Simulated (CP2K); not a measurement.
## Inner-shell spectrum of dimethyl sulfite

Wanted: line positions and strengths at the S L₂,₃ edge of dimethyl sulfite.

Calculated with CP2K 2026.2; linear-response TDDFT with core-valence separation, all-electron GAPW.

## Step 1: Starting point

Bond lengths: C1–O2 1.419 Å, O2–S3 1.610 Å, S3–O4 1.499 Å, S3–O5 1.610 Å, O5–C6 1.419 Å, C1–H7 1.095 Å, C1–H8 1.095 Å, C1–H9 1.094 Å, C6–H10 1.094 Å, C6–H11 1.095 Å, C6–H12 1.095 Å. Angles: C1–O2–S3 115.0°, O2–C1–H7 111.3°, O2–C1–H8 110.9°, O2–C1–H9 108.1°, H7–C1–H8 110.4°, H7–C1–H9 108.1°, H8–C1–H9 108.0°, O2–S3–O4 108.1°, O2–S3–O5 97.5°, O4–S3–O5 108.1°, S3–O5–C6 115.0°, O5–C6–H10 108.1°, O5–C6–H11 111.3°, O5–C6–H12 110.9°.

## Step 2: Relaxing the start structure

The start structure is a rough guess, built from the bonding pattern.

run.inp reads:

```
&GLOBAL
  PROJECT mol
  RUN_TYPE GEO_OPT
  PRINT_LEVEL LOW
  PREFERRED_DIAG_LIBRARY SCALAPACK
&END GLOBAL
&MOTION
  &GEO_OPT
    OPTIMIZER BFGS
    MAX_ITER 60
    MAX_FORCE 6.0E-4
    MAX_DR 6.0E-3
    RMS_DR 3.0E-3
  &END GEO_OPT
&END MOTION
&FORCE_EVAL
  &DFT
    BASIS_SET_FILE_NAME BASIS_MOLOPT_UZH
    POTENTIAL_FILE_NAME POTENTIAL_UZH
    CHARGE 0
    &MGRID
      CUTOFF 320
      REL_CUTOFF 40
    &END MGRID
    &SCF
      EPS_SCF 1.0E-6
      MAX_SCF 60
    &END SCF
    &XC
      &XC_FUNCTIONAL PBE
      &END XC_FUNCTIONAL
    &END XC
  &END DFT
  &SUBSYS
    &CELL
      ABC 13 13 13
      PERIODIC XYZ
    &END CELL
    &TOPOLOGY
      &CENTER_COORDINATES
      &END CENTER_COORDINATES
    &END TOPOLOGY
    &COORD
      C     1.921800    0.804900    1.271600
      O     0.548600    0.955700    0.948700
      S     0.132700    0.428300   -0.514100
      O     0.785100   -0.903800   -0.732300
      O    -1.427900    0.177400   -0.209800
      C    -2.060700   -0.763400   -1.062700
      H     2.561900    1.272600    0.515600
      H     2.181400   -0.252100    1.390200
      H     2.103000    1.306300    2.226900
      H    -3.132000   -0.755300   -0.841500
      H    -1.929200   -0.496100   -2.116800
      H    -1.684800   -1.774600   -0.875800
    &END COORD
    &KIND C
      BASIS_SET TZV2P-MOLOPT-PBE-GTH-q4
      POTENTIAL GTH-PBE-q4
    &END KIND
    &KIND O
      BASIS_SET TZV2P-MOLOPT-PBE-GTH-q6
      POTENTIAL GTH-PBE-q6
    &END KIND
    &KIND S
      BASIS_SET TZV2P-MOLOPT-PBE-GTH-q6
      POTENTIAL GTH-PBE-q6
    &END KIND
    &KIND H
      BASIS_SET TZV2P-MOLOPT-PBE-GTH-q1
      POTENTIAL GTH-PBE-q1
    &END KIND
  &END SUBSYS
&END FORCE_EVAL
```

Command:

```console
> OMP_NUM_THREADS=2 cp2k.psmp -i run.inp -o run.out
```

Numbers of over 12 decimals in the logs are rounded to 6 here.

What it wrote:

```text
 [... set-up and first SCF ...]
    15 DIIS/Diag.  0.38E-06    1.3     0.00000051       -73.1885286008 -4.23E-12
  *** SCF run converged in    15 steps ***
  Electronic density on regular grids:        -37.9999999850        0.0000000150
  Core density on regular grids:               37.9999999979       -0.0000000021
  Total charge density on r-space grids:        0.0000000129
  Total charge density g-space grids:           0.0000000129
  Overlap energy of the core charge distribution:               1.78039e-06
[...]
Total charge density on r-space grids:        0.0000001723
  Total charge density g-space grids:           0.0000001723
  Overlap energy of the core charge distribution:               1.7387e-06
  Self energy of the core charge distribution:               -183.899190
  Core Hamiltonian energy:                                     52.376441
  Hartree energy:                                              76.761191
  Exchange-correlation energy:                                -18.437363
  Total energy:                                               -73.198920
 ENERGY| Total FORCE_EVAL ( QS ) energy [hartree]            -73.198920
```

Elapsed: 16 min, on 2 threads of Intel Xeon Platinum 8488C (Sapphire Rapids), shared host; peak memory 1.2 GiB; 27 min of CPU time.

The optimisation converged. Bond lengths (Å): C1–O2 1.454, O2–S3 1.660, S3–O4 1.466, S3–O5 1.654, O5–C6 1.454, C–H 1.095 to 1.100.

## Step 3: S L₂,₃ edge, PBEh(45%), aug-cc-pVDZ

One atom of each bonding pattern is excited: S3 (bonded to 3 O).

run.inp reads:

```
&GLOBAL
  PROJECT mol
  RUN_TYPE ENERGY
  PRINT_LEVEL LOW
  PREFERRED_DIAG_LIBRARY SCALAPACK
&END GLOBAL
&FORCE_EVAL
  &DFT
    BASIS_SET_FILE_NAME EMSL_BASIS_SETS
    POTENTIAL_FILE_NAME POTENTIAL
    AUTO_BASIS RI_XAS MEDIUM
    CHARGE 0
    &MGRID
      CUTOFF 300
      REL_CUTOFF 50
      NGRIDS 5
    &END MGRID
    &QS
      METHOD GAPW
    &END QS
    &POISSON
      PERIODIC NONE
      PSOLVER WAVELET
    &END POISSON
    &SCF
      SCF_GUESS ATOMIC
      EPS_SCF 1.0E-07
      MAX_SCF 60
    &END SCF
    &RELATIVISTIC
      METHOD ZORA
      ZORA_TYPE MP
      TRANSFORMATION ATOM
    &END RELATIVISTIC
    &XC
      &XC_FUNCTIONAL
        &HYB_GGA_XC_PBEH
          _BETA 0.45
        &END HYB_GGA_XC_PBEH
      &END XC_FUNCTIONAL
      &HF
        FRACTION 0.45
        &MEMORY
          MAX_MEMORY 6000
        &END MEMORY
      &END HF
    &END XC
    &XAS_TDP
      &DONOR_STATES
        DEFINE_EXCITED BY_INDEX
        ATOM_LIST 3
        STATE_TYPES 2p
        N_SEARCH 10
        LOCALIZE
      &END DONOR_STATES
      TAMM_DANCOFF T
      N_EXCITED 16
      EXCITATIONS RCS_SINGLET
      EXCITATIONS RCS_TRIPLET
      SOC
      GRID S 150 200
      &KERNEL
        RI_REGION 3
        &XC_FUNCTIONAL
          &HYB_GGA_XC_PBEH
            _BETA 0.45
          &END HYB_GGA_XC_PBEH
        &END XC_FUNCTIONAL
        &EXACT_EXCHANGE
          FRACTION 0.45
        &END EXACT_EXCHANGE
      &END KERNEL
    &END XAS_TDP
    &LOCALIZE
    &END LOCALIZE
  &END DFT
  &SUBSYS
    &CELL
      ABC 14 14 14
      PERIODIC NONE
    &END CELL
    &TOPOLOGY
      &CENTER_COORDINATES
      &END CENTER_COORDINATES
    &END TOPOLOGY
    &COORD
      C     1.983718    0.897868    1.243477
      O     0.569572    0.627022    1.044278
      S     0.249366    0.071664   -0.487423
      O     0.835359   -1.260186   -0.663630
      O    -1.333419   -0.093301   -0.036391
      C    -2.154391   -0.681961   -1.081561
      H     2.337541    1.683658    0.559913
      H     2.577223   -0.016492    1.111746
      H     2.064540    1.247804    2.277446
      H    -3.158138   -0.752457   -0.650275
      H    -2.181279   -0.039644   -1.973970
      H    -1.790093   -1.683975   -1.343611
    &END COORD
    &KIND C
      BASIS_SET aug-cc-pVDZ
      POTENTIAL ALL
    &END KIND
    &KIND O
      BASIS_SET aug-cc-pVDZ
      POTENTIAL ALL
    &END KIND
    &KIND S
      BASIS_SET aug-cc-pVDZ
      POTENTIAL ALL
    &END KIND
    &KIND H
      BASIS_SET aug-cc-pVDZ
      POTENTIAL ALL
    &END KIND
  &END SUBSYS
&END FORCE_EVAL
```

What it wrote:

```text
[banner, memory and clock lines left out]
 [... set-up lines ...]
 [... banner ...]
 TOTAL NUMBERS AND MAXIMUM NUMBERS
  Total number of            - Atomic kinds:                                   4
                             - Atoms:                                         12
                             - Shell sets:                                    78
                             - Shells:                                        86
                             - Primitive Cartesian functions:                151
                             - Cartesian basis functions:                    208
                             - Spherical basis functions:                    196
  Maximum angular momentum of the orbital basis functions:                     2
 SCF PARAMETERS         Density guess:                                    ATOMIC
                        max_scf:                                              60
                        max_scf_history:                                       0
                        max_diis:                                              4
                        eps_scf:                                        1.00E-07
                        eps_scf_history:                                0.00E+00
                        eps_diis:                                       1.00E-01
                        eps_eigval:                                     1.00E-05
                        level_shift [a.u.]:                             0.000000
                        Mixing method:                           DIRECT_P_MIXING
                        No outer SCF
 Extrapolation method: initial_guess
 Number of electrons:                                                         58
 Number of occupied orbitals:                                                 29
 Number of molecular orbitals:                                                29
 Number of orbital functions:                                                196
 Number of independent orbital functions:                                    196
 SCF WAVEFUNCTION OPTIMIZATION
  Step     Update method      Time    Convergence         Total energy    Change
     1 P_Mix/Diag. 0.40E+00   15.7     0.52666866      -706.3500308624 -7.06E+02
     2 P_Mix/Diag. 0.40E+00    3.5     0.31268387      -705.6210239201  7.29E-01
     3 P_Mix/Diag. 0.40E+00    3.5     0.18705838      -705.3014251312  3.20E-01
     4 P_Mix/Diag. 0.40E+00    3.4     0.11167731      -705.1548123340  1.47E-01
     5 P_Mix/Diag. 0.40E+00    3.4     0.06666290      -705.0836227827  7.12E-02
     6 DIIS/Diag.  0.35E-02    3.4     0.03951703      -705.0471431119  3.65E-02
     7 DIIS/Diag.  0.16E-02    3.4     0.00228142      -705.0017341619  4.54E-02
     8 DIIS/Diag.  0.44E-03    3.4     0.00197864      -705.0017401343 -5.97E-06
     9 DIIS/Diag.  0.74E-03    3.4     0.00026436      -705.0017413586 -1.22E-06
    10 DIIS/Diag.  0.26E-03    3.4     0.00016495      -705.0017416794 -3.21E-07
    11 DIIS/Diag.  0.61E-04    3.4     0.00004282      -705.0017417173 -3.79E-08
    12 DIIS/Diag.  0.11E-04    3.4     0.00001903      -705.0017417221 -4.84E-09
    13 DIIS/Diag.  0.62E-05    3.4     0.00000242      -705.0017417223 -1.80E-10
    14 DIIS/Diag.  0.37E-05    3.4     0.00000158      -705.0017417223 -2.85E-11
    15 DIIS/Diag.  0.28E-05    3.4     0.00000130      -705.0017417223 -8.41E-12
    16 DIIS/Diag.  0.19E-05    3.4     0.00000050      -705.0017417223 -2.50E-12
    17 DIIS/Diag.  0.20E-06    3.4     0.00000014      -705.0017417223 -9.09E-13
    18 DIIS/Diag.  0.12E-06    3.4     0.00000011      -705.0017417223 -2.27E-13
    19 DIIS/Diag.  0.62E-07    3.4     0.00000001      -705.0017417223  3.41E-13
  *** SCF run converged in    19 steps ***
  Electronic density on regular grids:        -41.7935629765       16.2064370235
  Core density on regular grids:               58.0000000000       -0.0000000000
  Hard and soft densities (Lebedev):         -186.4714619877     -170.2650245927
  Total Rho_soft + Rho1_hard - Rho1_soft      -58.0000003715
  Total charge density (r-space):              -0.0000003715
  Total Rho_soft + Rho0_soft (g-space):        -0.0000002886
  Overlap energy of the core charge distribution:               4.97553e-06
  Self energy of the core charge distribution:               -457.362190
  Core Hamiltonian energy:                                   -261.193114
  Hartree energy:                                             136.145115
  Exchange-correlation energy:                                -12.808445
  Hartree-Fock Exchange energy:                               -27.973600
  GAPW| Exc from hard and soft atomic rho1:                   -23.328045
  GAPW| local Eh = 1 center integrals:                        -58.481468
  Total energy:                                              -705.001742
  !===========================================================================!
  !                              XAS TDP                                      !
  !    Starting TDDFPT driven X-rays absorption spectroscopy calculations     !
  !===========================================================================!
  # Create and initialize the XAS_TDP environment
 LOCALIZE| The spread relative to a set of orbitals is computed
 LOCALIZE| Orbitals to be localized: Those with index between          1 and       10
 LOCALIZE| Spread defined by the Berry phase operator
 LOCALIZE| Optimal unitary transformation generated by Jacobi algorithm
  XAS_TDP| Reference calculation: Restricted Closed-Shell Kohn-Sham
  XAS_TDP| Tamm-Dancoff Approximation (TDA): On
  XAS_TDP| Transition Dipole Representation: VELOCITY
  XAS_TDP| EPS_PGF_XAS: 1.0E-05 (= EPS_PGF_ORB)
  XAS_TDP| EPS_FILTER: 1.0E-10
  XAS_TDP| Radial Grid(s) Info: Kind,  na,  nr
                                   S, 150, 200
  XAS_TDP| RI Region's Radius:  3.00 Ang
  XAS_TDP| XC Kernel Functional(s) used for the kernel:
 [... set-up lines ...]
  XAS_TDP| Exact Exchange Kernel: Yes
  EXACT_EXCHANGE| Scale: 0.450
  EXACT_EXCHANGE| Potential : Coulomb
  EXACT_EXCHANGE| EPS_SCREENING: 1.0E-08
  XAS_TDP| Overlap matrix occupation:  1.00
  # Localizing core orbitals for better identification
    Spread Functional     sum_in -w_i ln(|z_in|^2)    sum_in w_i(1-|z_in|^2)
                          sum_in w_i(1-|z_in|^2)/n
    Initial Spread (Berry) :                 1.3942853726        1.3915400664
                                             0.1391540066
    Localization by iterative Jacobi rotation
    Localization  for spin   1 converged in   2495 iterations
    Spread Functional     sum_in -w_i ln(|z_in|^2)    sum_in w_i(1-|z_in|^2)
                          sum_in w_i(1-|z_in|^2)/n
    Total Spread (Berry) :                   1.1632213210        1.1614704852
                                             0.1161470485
  # Diagonalize localized MOs wrt the KS matrix in the subspace of each excited
    atom for better donor state identification.
  # Assign the relevant subset of the   10  lowest energy MOs to excited atoms
                    Associated    Associated        Distance to   MO spread (Ang^2)
  Spin  MO index    atom index     atom kind    MO center (Ang)   -w_i ln(|z_ij|^2)
     1         1             3             S          1.994E-06           3.549E-03
     1         7             3             S          3.946E-03           7.611E-02
     1         8             3             S          1.080E-03           6.814E-02
     1         9             3             S          1.144E-04           6.809E-02
     1        10             3             S          3.508E-03           6.796E-02
  # Integrating the xc kernel on the atomic grids ...
      Excited atom, natoms in RI_REGION:
                 3                   10
  # Computing the RI 3-center Coulomb integrals ...
  # Computing the RI 3-center Exchange integrals for batch    1(/   1) of 1 atoms of kind: S
  # Start of calculations for donor state of type 2p for atom   3 of kind S
    The following localized MO(s) have been associated with the donor state(s)
    based on the overlap with the components of a minimal STO basis:
                                             Spin   MO index     overlap(sum)
                                                1          8          1.72561
                                                1          9          1.62915
                                                1         10          1.47995
    The next best overlap for spin 1 is 0.01911 for MO with index    7
    Mulliken population analysis retricted to the associated MO(s) yields:
                                                  Spin  MO index     charge
                                                     1         8      1.001
                                                     1         9      1.000
                                                     1        10      1.000
    Calculations done:
    First singlet XAS excitation energy (eV):                166.778814
    First triplet XAS excitation energy (eV):                166.392837
    First SOC XAS excitation energy (eV):                    166.077790
  !===========================================================================!
  !     End of TDDFPT driven X-rays absorption spectroscopy calculations      !
  !===========================================================================!
 ENERGY| Total FORCE_EVAL ( QS ) energy [hartree]           -705.001742
```

It took 87 s on 2 threads; peak memory 2.3 GiB; 2.4 min of CPU time.

196 basis functions. The leading line of an atom is its first one with 35 % of the strongest within 2.5 eV of its lowest line over the strength cut. The first lines with a strength over 0.0003, states within 0.01 eV together:

```tsv
atom	energy (eV)	states	strength, one atom
S3 (bonded to 3 O)	166.38	2	0.0011
	166.69	1	0.0011
	167.41	1	0.0004
	167.45	1	0.0005
	167.76	1	0.0021
	167.91	1	0.0008
	168.17	1	0.0035
```

Broadened with Gaussians of full width 0.5 eV, alike atoms added (oscillator strength per eV; rows of zeros left out):

```tsv
E (eV)	sum
166.00	0.001
166.25	0.002
166.50	0.003
166.75	0.002
167.00	0.001
167.25	0.002
167.50	0.004
167.75	0.007
168.00	0.009
168.25	0.008
168.50	0.004
168.75	0.002
169.00	0.004
169.25	0.010
169.50	0.017
169.75	0.018
170.00	0.010
170.25	0.005
170.50	0.009
170.75	0.017
171.00	0.013
171.25	0.006
171.50	0.005
171.75	0.007
172.00	0.006
172.25	0.003
172.50	0.002
172.75	0.003
173.00	0.004
173.25	0.004
173.50	0.004
173.75	0.003
174.00	0.001
174.25	0.001
174.50	0.002
174.75	0.001
```

## Step 4: GW2X correction, S L₂,₃ edge

Changed: GW2X switched on. The orbitals of the earlier run with this functional and basis are copied in, so most of the SCF is skipped.

run.inp: that of step 3 with these lines changed.

```diff
@@ -25,3 +25,3 @@
     &SCF
-      SCF_GUESS ATOMIC
+      SCF_GUESS RESTART
       EPS_SCF 1.0E-07
@@ -72,2 +72,4 @@
       &END KERNEL
+      &GW2X
+      &END GW2X
     &END XAS_TDP
```

What it wrote:

```text
 [... SCF ...]
 Total energy:                                              -705.001742
 [...]
  # Start of calculations for donor state of type 2p for atom   3 of kind S
    The following localized MO(s) have been associated with the donor state(s)
    based on the overlap with the components of a minimal STO basis:
                                             Spin   MO index     overlap(sum)
                                                1          8          1.72561
                                                1          9          1.62915
                                                1         10          1.47995
    The next best overlap for spin 1 is 0.01911 for MO with index    7
    Mulliken population analysis retricted to the associated MO(s) yields:
                                                  Spin  MO index     charge
                                                     1         8      1.001
                                                     1         9      1.000
                                                     1        10      1.000
    - GW2X correction for donor MO with spin  1 and MO index    8:
                             iteration                convergence (eV)
                                     1                        9.073085
                                     2                        0.662899
                                     3                        0.004032
      Final GW2X shift for this donor MO (eV):   3.483854
    - GW2X correction for donor MO with spin  1 and MO index    9:
                             iteration                convergence (eV)
                                     1                        9.115902
[...]
Final GW2X shift for this donor MO (eV):   3.442578
    - GW2X correction for donor MO with spin  1 and MO index   10:
                             iteration                convergence (eV)
[...]
2                        0.759336
                                     3                        0.003945
      Final GW2X shift for this donor MO (eV):   3.509790
    Calculations done:
    First singlet XAS excitation energy (eV):                170.288597
    First triplet XAS excitation energy (eV):                169.835944
    First SOC XAS excitation energy (eV):                    169.537734
    Ionization potentials for XPS (GW2X + SOC):              176.664188
                                                             175.526060
                                                             175.463760
  !===========================================================================!
  !     End of TDDFPT driven X-rays absorption spectroscopy calculations      !
  !===========================================================================!
 ENERGY| Total FORCE_EVAL ( QS ) energy [hartree]           -703.055207
```

The job ended after 28 s (2 threads; peak memory 2.4 GiB).

The closing ENERGY line (-703.055 Ha) differs from the SCF total energy (-705.002 Ha); it is printed after the GW2X step and isn't used here.

The lowest line over the strength cut lies at 169.87 eV, against 166.38 eV (PBEh(45%), aug-cc-pVDZ).

Core ionisation energies at this level: S3 175.46/175.53/176.66 eV; the 2p½ level lies 1.17 eV above the 2p3/2 pair.

[end of part 1 of 2]

[Banner, clock and machine lines of the logs are left out without a mark of their own.]

[Logs are printed without paths, hosts, clocks, repeated set-up lines and the standing remarks that a program may print on its own settings, such as how far it seeks lower states.]

[Hosts, paths, dates, database ids (printed as entryN), source tags and the programs' standing remarks are cut or masked in the printed files.]
